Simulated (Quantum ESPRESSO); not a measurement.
# Collinear magnetic orders of Cu2O (Cuprite) with Quantum ESPRESSO

Wanted: the moments of Cu2O (Cuprite) and the energy of each order that was tried.

Method: PBEsol; plane waves with GBRV 1.5 PBEsol potentials, no spin-orbit coupling, in Quantum ESPRESSO 7.5.

The database entry behind the starting cell differs from later determinations by our own check (0.1 to 0.3 % short, probably kX units), so it need not match the best structure at ambient conditions.

### Step 1. Starting point

Symmetry: Pn-3m, No. 224, cubic system. The conventional cell has a = 4.260 Å, b = 4.260 Å, c = 4.260 Å, α = 90.00°, β = 90.00°, γ = 90.00°. Cu has 2 O at 1.84 Å nearest. Nearest to O lie 4 Cu at 1.84 Å. Farther neighbours and most contacts between anions are not listed.

The cell comes from the Crystallography Open Database.

### Step 2. Start 1: ferro ++++

The signs are those of the starting moments on the seeded atoms, the atoms that are given a moment.

Input file pw.in:

```
&CONTROL
  calculation = 'scf'
  prefix = 'pwscf'
  outdir = './tmp'
  pseudo_dir = './pseudo'
  disk_io = 'nowf'
/
&SYSTEM
  ibrav = 0
  nat = 6
  ntyp = 2
  ecutwfc = 40
  ecutrho = 280
  nbnd = 58
  occupations = 'smearing'
  smearing = 'fd'
  degauss = 0.00367493
  nspin = 2
  starting_magnetization(1) = 0.0526
  starting_magnetization(2) = 0
/
&ELECTRONS
  conv_thr = 1.2d-08
  electron_maxstep = 150
  mixing_beta = 0.3
/
ATOMIC_SPECIES
Cu     63.5460 cu_pbesol_v1.2.uspp.F.UPF
O      15.9990 o_pbesol_v1.2.uspp.F.UPF
CELL_PARAMETERS angstrom
   4.2600000000    0.0000000000    0.0000000000
   0.0000000000    4.2600000000    0.0000000000
   0.0000000000    0.0000000000    4.2600000000
ATOMIC_POSITIONS crystal
Cu      0.2500000000    0.2500000000    0.2500000000
Cu      0.2500000000    0.7500000000    0.7500000000
Cu      0.7500000000    0.7500000000    0.2500000000
Cu      0.7500000000    0.2500000000    0.7500000000
O       0.0000000000    0.0000000000    0.0000000000
O       0.5000000000    0.5000000000    0.5000000000
K_POINTS automatic
6 6 6 0 0 0
```

Launch:

```
$ OMP_NUM_THREADS=1 mpirun -n 4 pw.x -nk 4 -in pw.in > pw.out
```

What it wrote:

```text
Program PWSCF v.7.5 starts

     Message from routine setup:
     using ibrav=0 with symmetry is DISCOURAGED, use correct ibrav instead

     K-points division:     npool     =       4
     Subspace diagonalization in iterative solution of the eigenvalue problem:

     G-vector sticks info
     --------------------
     sticks:   dense  smooth     PW     G-vecs:    dense   smooth      PW
     Sum        1449     829    249                41347    17845    2969

     Using Slab Decomposition

     bravais-lattice index     =            0
     lattice parameter (alat)  =       8.0502  a.u.
     unit-cell volume          =     521.7055 (a.u.)^3
     number of atoms/cell      =            6
     number of atomic types    =            2
     number of electrons       =        88.00
     number of Kohn-Sham states=           58
     kinetic-energy cutoff     =      40.0000  Ry
     charge density cutoff     =     280.0000  Ry
     scf convergence threshold =      1.2E-08
     mixing beta               =       0.3000
     number of iterations used =            8  plain     mixing
     Exchange-correlation= SLA  PW   PSX  PSC
                           (   1   4  10   8   0   0   0)

     celldm(1)=   8.050233  celldm(2)=   0.000000  celldm(3)=   0.000000
     celldm(4)=   0.000000  celldm(5)=   0.000000  celldm(6)=   0.000000

     crystal axes: (cart. coord. in units of alat)
               a(1) = (   1.000000   0.000000   0.000000 )
               a(2) = (   0.000000   1.000000   0.000000 )
               a(3) = (   0.000000   0.000000   1.000000 )

     reciprocal axes: (cart. coord. in units 2 pi/alat)
               b(1) = (  1.000000  0.000000  0.000000 )
               b(2) = (  0.000000  1.000000  0.000000 )
               b(3) = (  0.000000  0.000000  1.000000 )

     PseudoPot. # 1 for Cu read from file:
     cu_pbesol_v1.2.uspp.F.UPF
     Pseudo is Ultrasoft + core correction, Zval = 19.0
     Generated by new atomic code, or converted to UPF format
     Using radial grid of  867 points,  6 beta functions with:
                l(1) =   0
                l(2) =   0
                l(3) =   1
                l(4) =   1
                l(5) =   2
                l(6) =   2
     Q(r) pseudized with  8 coefficients,  rinner =    1.150   1.150   1.150
                                                       1.150   1.150

     PseudoPot. # 2 for O  read from file:
     o_pbesol_v1.2.uspp.F.UPF
     Pseudo is Ultrasoft + core correction, Zval =  6.0
     Generated by new atomic code, or converted to UPF format
     Using radial grid of  737 points,  5 beta functions with:
                l(1) =   0
                l(2) =   0
                l(3) =   1
                l(4) =   1
                l(5) =   2
     Q(r) pseudized with  8 coefficients,  rinner =    0.900   0.900   0.900
                                                       0.900   0.900

     atomic species   valence    mass     pseudopotential
     Cu               19.00    63.54600     Cu( 1.00)
     O                 6.00    15.99900     O ( 1.00)

     Starting magnetic structure
     atomic species   magnetization
     Cu              0.053
     O               0.000

     48 Sym. Ops., with inversion, found (24 have fractional translation)

   Cartesian axes

     site n.     atom                  positions (alat units)
         1        Cu     tau(   1) = (   0.2500000   0.2500000   0.2500000  )
         2        Cu     tau(   2) = (   0.2500000   0.7500000   0.7500000  )
         3        Cu     tau(   3) = (   0.7500000   0.7500000   0.2500000  )
         4        Cu     tau(   4) = (   0.7500000   0.2500000   0.7500000  )
         5        O      tau(   5) = (   0.0000000   0.0000000   0.0000000  )
         6        O      tau(   6) = (   0.5000000   0.5000000   0.5000000  )

     number of k points=    20  Fermi-Dirac smearing, width (Ry)=  0.0037
                       cart. coord. in units 2pi/alat
        k(    1) = (   0.0000000   0.0000000   0.0000000), wk =   0.0046296
        k(    2) = (   0.0000000   0.0000000   0.1666667), wk =   0.0277778
        k(    3) = (   0.0000000   0.0000000   0.3333333), wk =   0.0277778
        k(    4) = (   0.0000000   0.0000000  -0.5000000), wk =   0.0138889
        k(    5) = (   0.0000000   0.1666667   0.1666667), wk =   0.0555556
        [... 15 further k-points ...]

     Dense  grid:    41347 G-vectors     FFT dimensions: (  48,  48,  48)

     Smooth grid:    17845 G-vectors     FFT dimensions: (  36,  36,  36)

     Check: negative core charge=   -0.000002
     Generating pointlists ...
     new r_m :   0.1786 (alat units)  1.4379 (a.u.) for type    1
     new r_m :   0.1786 (alat units)  1.4379 (a.u.) for type    2

     Initial potential from superposition of free atoms

     starting charge      84.0000, renormalised to      88.0000
     Starting wfcs are   60 randomized atomic wfcs

     Self-consistent Calculation

     iteration #  1     ecut=    40.00 Ry     beta= 0.30
     Davidson diagonalization with overlap
     ethr =  1.00E-02,  avg # of iterations =  4.2

     total energy              =   -1672.57305083 Ry
     estimated scf accuracy    <      17.78586533 Ry

     total magnetization       =     1.18 Bohr mag/cell
     absolute magnetization    =     1.54 Bohr mag/cell

     iteration #  2     ecut=    40.00 Ry     beta= 0.30
     Davidson diagonalization with overlap
     ethr =  1.00E-02,  avg # of iterations =  3.0

     total energy              =   -1677.88892964 Ry
     estimated scf accuracy    <       6.46414714 Ry

     total magnetization       =     0.00 Bohr mag/cell
     absolute magnetization    =     0.46 Bohr mag/cell

     iteration #  3     ecut=    40.00 Ry     beta= 0.30
     Davidson diagonalization with overlap
     ethr =  7.35E-03,  avg # of iterations =  1.2

     total energy              =   -1678.26038999 Ry
     estimated scf accuracy    <       0.70051523 Ry

     total magnetization       =     0.01 Bohr mag/cell
     absolute magnetization    =     0.53 Bohr mag/cell

     [... further iterations left out ...]

     iteration # 11     ecut=    40.00 Ry     beta= 0.30
     Davidson diagonalization with overlap
     ethr =  9.78E-08,  avg # of iterations =  1.1

     total energy              =   -1678.36743061 Ry
     estimated scf accuracy    <       0.00000286 Ry

     total magnetization       =     0.00 Bohr mag/cell
     absolute magnetization    =     0.00 Bohr mag/cell

     iteration # 12     ecut=    40.00 Ry     beta= 0.30
     Davidson diagonalization with overlap
     ethr =  3.25E-09,  avg # of iterations =  2.7

     total energy              =   -1678.36743176 Ry
     estimated scf accuracy    <       0.00000079 Ry

     total magnetization       =     0.00 Bohr mag/cell
     absolute magnetization    =     0.00 Bohr mag/cell

     iteration # 13     ecut=    40.00 Ry     beta= 0.30
     Davidson diagonalization with overlap
     ethr =  8.99E-10,  avg # of iterations =  1.4

     total energy              =   -1678.36743187 Ry
     estimated scf accuracy    <       0.00000011 Ry

     total magnetization       =     0.00 Bohr mag/cell
     absolute magnetization    =     0.00 Bohr mag/cell

     iteration # 14     ecut=    40.00 Ry     beta= 0.30
     Davidson diagonalization with overlap
     ethr =  1.27E-10,  avg # of iterations =  1.9

     Magnetic moment per site  (integrated on atomic sphere of radius R)
     atom   1 (R=0.179)  charge= 16.1978  magn= -0.0000
     atom   2 (R=0.179)  charge= 16.1978  magn= -0.0000
     atom   3 (R=0.179)  charge= 16.1978  magn= -0.0000
     atom   4 (R=0.179)  charge= 16.1978  magn= -0.0000
     atom   5 (R=0.179)  charge=  5.1219  magn=  0.0000
     atom   6 (R=0.179)  charge=  5.1219  magn=  0.0000

     End of self-consistent calculation

     [... lines left out ...]
     the Fermi energy is    10.7347 ev

!    total energy              =   -1678.36743191 Ry
     estimated scf accuracy    <          9.9E-09 Ry
     smearing contrib. (-TS)   =      -0.00000627 Ry
     internal energy E=F+TS    =   -1678.36742563 Ry

     The total energy is F=E-TS. E is the sum of the following terms:
     one-electron contribution =   -1300.58550829 Ry
     hartree contribution      =     690.43422000 Ry
     xc contribution           =    -167.83869687 Ry
     ewald contribution        =    -900.37744048 Ry

     total magnetization       =    -0.00 Bohr mag/cell
     absolute magnetization    =     0.00 Bohr mag/cell

     convergence has been achieved in  14 iterations

=------------------------------------------------------------------------------=
   JOB DONE.
=------------------------------------------------------------------------------=
```

Run time: 31 s. Hardware: 4 MPI ranks of Arm Neoverse V2, shared host; peak memory 0.52 GiB; 2.1 min of CPU time.

The spin moment in the atom's sphere vanishes on all atoms.

Read from the output:

```yaml
smearing_term_ts: 8.54e-5 eV
magnetization: 0 μB
absolute_magnetization: 0 μB
final_state: non-magnetic
```

Valence density in the ac plane at fractional y = 0.250, with atoms of Cu within 0.2 Å of it. It is the smooth field of the valence electrons, not physical close to the nuclei.

Ten steps, logarithmic in the rise over the least value, from '_' (0 e/Å³) to '@' (61 e/Å³), each cell a mean:
```
__________________........__
________________..--++++::..
________________::**@@%%++..
________________--##@@@@++..
________________::++##**--..
________________..::--::..__
____________________________
____........________________
__..--++++::..______________
__::**@@%%++..______________
__--##@@@@++..______________
__::++##**--..______________
__..::--::..________________
____________________________
```
Columns run along a (4.3 Å), rows up along c (4.3 Å). Atoms in or near the plane, at fractional coordinates: Cu at (0.25, 0.25), Cu at (0.75, 0.75).

### Step 3. Run 2, typed as antiferro ++−−

Input file pw.in:

```
&CONTROL
  calculation = 'scf'
  prefix = 'pwscf'
  outdir = './tmp'
  pseudo_dir = './pseudo'
  disk_io = 'nowf'
/
&SYSTEM
  ibrav = 0
  nat = 6
  ntyp = 3
  ecutwfc = 40
  ecutrho = 280
  nbnd = 56
  occupations = 'smearing'
  smearing = 'fd'
  degauss = 0.00367493
  nspin = 2
  starting_magnetization(1) = 0.0526
  starting_magnetization(2) = -0.0526
  starting_magnetization(3) = 0
/
&ELECTRONS
  conv_thr = 1.2d-08
  electron_maxstep = 150
  mixing_beta = 0.3
/
ATOMIC_SPECIES
Cu1    63.5460 cu_pbesol_v1.2.uspp.F.UPF
Cu2    63.5460 cu_pbesol_v1.2.uspp.F.UPF
O      15.9990 o_pbesol_v1.2.uspp.F.UPF
CELL_PARAMETERS angstrom
   4.2600000000    0.0000000000    0.0000000000
   0.0000000000    4.2600000000    0.0000000000
   0.0000000000    0.0000000000    4.2600000000
ATOMIC_POSITIONS crystal
Cu1     0.2500000000    0.2500000000    0.2500000000
Cu1     0.2500000000    0.7500000000    0.7500000000
Cu2     0.7500000000    0.7500000000    0.2500000000
Cu2     0.7500000000    0.2500000000    0.7500000000
O       0.0000000000    0.0000000000    0.0000000000
O       0.5000000000    0.5000000000    0.5000000000
K_POINTS automatic
6 6 6 0 0 0
```

What it wrote:

```text
[banner, memory and clock lines left out]
Program PWSCF v.7.5 starts

     Message from routine setup:
     using ibrav=0 with symmetry is DISCOURAGED, use correct ibrav instead

     bravais-lattice index     =            0
     lattice parameter (alat)  =       8.0502  a.u.
     unit-cell volume          =     521.7055 (a.u.)^3
     number of atoms/cell      =            6
     number of atomic types    =            3
     number of electrons       =        88.00
     number of Kohn-Sham states=           56
     kinetic-energy cutoff     =      40.0000  Ry
     charge density cutoff     =     280.0000  Ry
     scf convergence threshold =      1.2E-08
     mixing beta               =       0.3000
     number of iterations used =            8  plain     mixing
     Exchange-correlation= SLA  PW   PSX  PSC
                           (   1   4  10   8   0   0   0)

     celldm(1)=   8.050233  celldm(2)=   0.000000  celldm(3)=   0.000000
     celldm(4)=   0.000000  celldm(5)=   0.000000  celldm(6)=   0.000000

     crystal axes: (cart. coord. in units of alat)
               a(1) = (   1.000000   0.000000   0.000000 )
               a(2) = (   0.000000   1.000000   0.000000 )
               a(3) = (   0.000000   0.000000   1.000000 )

     reciprocal axes: (cart. coord. in units 2 pi/alat)
               b(1) = (  1.000000  0.000000  0.000000 )
               b(2) = (  0.000000  1.000000  0.000000 )
               b(3) = (  0.000000  0.000000  1.000000 )

     PseudoPot. # 1 for Cu read from file:
     cu_pbesol_v1.2.uspp.F.UPF
     Pseudo is Ultrasoft + core correction, Zval = 19.0

     PseudoPot. # 2 for Cu read from file:
     cu_pbesol_v1.2.uspp.F.UPF
     Pseudo is Ultrasoft + core correction, Zval = 19.0

     PseudoPot. # 3 for O  read from file:
     o_pbesol_v1.2.uspp.F.UPF
     Pseudo is Ultrasoft + core correction, Zval =  6.0

     atomic species   valence    mass     pseudopotential
     Cu1              19.00    63.54600     Cu( 1.00)
     Cu2              19.00    63.54600     Cu( 1.00)
     O                 6.00    15.99900     O ( 1.00)

     Starting magnetic structure
     atomic species   magnetization
     Cu1             0.053
     Cu2            -0.053
     O               0.000

      8 Sym. Ops., with inversion, found ( 4 have fractional translation)

   Cartesian axes

     site n.     atom                  positions (alat units)
         1        Cu1    tau(   1) = (   0.2500000   0.2500000   0.2500000  )
         2        Cu1    tau(   2) = (   0.2500000   0.7500000   0.7500000  )
         3        Cu2    tau(   3) = (   0.7500000   0.7500000   0.2500000  )
         4        Cu2    tau(   4) = (   0.7500000   0.2500000   0.7500000  )
         5        O      tau(   5) = (   0.0000000   0.0000000   0.0000000  )
         6        O      tau(   6) = (   0.5000000   0.5000000   0.5000000  )

     number of k points=    52  Fermi-Dirac smearing, width (Ry)=  0.0037
                       cart. coord. in units 2pi/alat
        k(    1) = (   0.0000000   0.0000000   0.0000000), wk =   0.0046296
        k(    2) = (   0.0000000   0.0000000   0.1666667), wk =   0.0185185
        k(    3) = (   0.0000000   0.0000000   0.3333333), wk =   0.0185185
        k(    4) = (   0.0000000   0.0000000  -0.5000000), wk =   0.0092593
        k(    5) = (   0.0000000   0.1666667   0.1666667), wk =   0.0092593
        [... 47 further k-points ...]

     Dense  grid:    41347 G-vectors     FFT dimensions: (  48,  48,  48)

     Smooth grid:    17845 G-vectors     FFT dimensions: (  36,  36,  36)

     Check: negative core charge=   -0.000002
     Generating pointlists ...
     new r_m :   0.1786 (alat units)  1.4379 (a.u.) for type    1
     new r_m :   0.1786 (alat units)  1.4379 (a.u.) for type    2
     new r_m :   0.1786 (alat units)  1.4379 (a.u.) for type    3

     Initial potential from superposition of free atoms

     starting charge      84.0000, renormalised to      88.0000
     Starting wfcs are   60 randomized atomic wfcs

     Self-consistent Calculation

     iteration #  1     ecut=    40.00 Ry     beta= 0.30
     Davidson diagonalization with overlap
     ethr =  1.00E-02,  avg # of iterations =  3.5

     total energy              =   -1672.54678864 Ry
     estimated scf accuracy    <      17.82844393 Ry

     total magnetization       =     0.00 Bohr mag/cell
     absolute magnetization    =     1.83 Bohr mag/cell

     iteration #  2     ecut=    40.00 Ry     beta= 0.30
     Davidson diagonalization with overlap
     ethr =  1.00E-02,  avg # of iterations =  3.0

     total energy              =   -1677.87225636 Ry
     estimated scf accuracy    <       6.58296879 Ry

     total magnetization       =    -0.00 Bohr mag/cell
     absolute magnetization    =     0.30 Bohr mag/cell

     [... further iterations left out ...]

     iteration # 14     ecut=    40.00 Ry     beta= 0.30
     Davidson diagonalization with overlap
     ethr =  2.87E-10,  avg # of iterations =  2.0

     total energy              =   -1678.36743189 Ry
     estimated scf accuracy    <       0.00000002 Ry

     total magnetization       =     0.00 Bohr mag/cell
     absolute magnetization    =     0.00 Bohr mag/cell

     iteration # 15     ecut=    40.00 Ry     beta= 0.30
     Davidson diagonalization with overlap
     ethr =  1.84E-11,  avg # of iterations =  3.3

     Magnetic moment per site  (integrated on atomic sphere of radius R)
     atom   1 (R=0.179)  charge= 16.1977  magn=  0.0000
     atom   2 (R=0.179)  charge= 16.1977  magn=  0.0000
     atom   3 (R=0.179)  charge= 16.1977  magn= -0.0000
     atom   4 (R=0.179)  charge= 16.1977  magn= -0.0000
     atom   5 (R=0.179)  charge=  5.1219  magn=  0.0000
     atom   6 (R=0.179)  charge=  5.1219  magn=  0.0000

     End of self-consistent calculation

     Number of k-points >= 100: set verbosity='high' to print the bands.

     the Fermi energy is    10.7349 ev

!    total energy              =   -1678.36743191 Ry
     estimated scf accuracy    <          3.7E-09 Ry
     smearing contrib. (-TS)   =      -0.00000628 Ry
     internal energy E=F+TS    =   -1678.36742564 Ry

     The total energy is F=E-TS. E is the sum of the following terms:
     one-electron contribution =   -1300.58020398 Ry
     hartree contribution      =     690.42833458 Ry
     xc contribution           =    -167.83811575 Ry
     ewald contribution        =    -900.37744048 Ry

     total magnetization       =     0.00 Bohr mag/cell
     absolute magnetization    =     0.00 Bohr mag/cell

     convergence has been achieved in  15 iterations
```

Elapsed: 77 s, on 4 MPI ranks; peak memory 0.62 GiB; 5.1 min of CPU time.

The spin moment in the atom's sphere vanishes on all atoms.

Read from the output:

```yaml
smearing_term_ts: 8.54e-5 eV
magnetization: 0 μB
absolute_magnetization: 0 μB
final_state: non-magnetic
```

(Continued in part 2 of 2.)

[Logs and program files are shortened in this print: banners, set-up blocks, solver, clock and traceback lines can be left out without a mark of their own.]

[Logs are printed without paths, hosts, clocks, repeated set-up lines and the standing remarks that a program may print on its own settings, such as how far it seeks lower states.]

[Hosts, paths, dates, database ids (printed as entryN), source tags and the programs' standing remarks are cut or masked in the printed files.]

[Where a cell is said to come from a database of computed structures, the database is the Materials Project.]
